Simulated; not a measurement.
Computed results, one entry a study.

```
Stretching the linear Hg chain
1.0
     7.50000    0.00000    0.00000
     0.00000    7.50000    0.00000
     0.00000    0.00000    3.53642
Hg
1
Direct
  0.50000 0.50000 0.00000
# method: DFT PBE, plane waves, PAW; relaxation of a chain's period (and 2 further levels or steps)
# program: unnamed code
# settings of one run: cutoff 420 eV, 1×1×33 k-mesh, Fermi-Dirac occupations, smearing width 0.05 eV, collinear spin, starting moments 0.5 μB
# cost: 11 runs, 19 min in all on 4 threads of AMD EPYC 7R43, shared host (the runs of this entry)
# notes: Values taken over the cell’s volume include its vacuum. The program’s warnings: seeded moment not kept. Spin-orbit coupling is left out. Spin-orbit coupling is left out, which matters for the bands of heavy atoms. The lead’s cell of one atom keeps the chain straight and evenly spaced; a zigzag or dimerised form may lie lower.
# relaxed cell length: 3.536 Å
# conductance at period × 0.88: 1.2e-16 G₀
# conductance at period × 1.0: 5.3e-27 G₀
# absolute moment at period × 0.88: 0 μB
# absolute moment at period × 1.0: 0 μB
# absolute moment at period × 1.3: 0 μB
```

[Logs are printed without paths, hosts, clocks, repeated set-up lines and the standing remarks that a program may print on its own settings, such as how far it seeks lower states.]

[Hosts, paths, dates, database ids (printed as entryN), source tags and the programs' standing remarks are cut or masked in the printed files.]
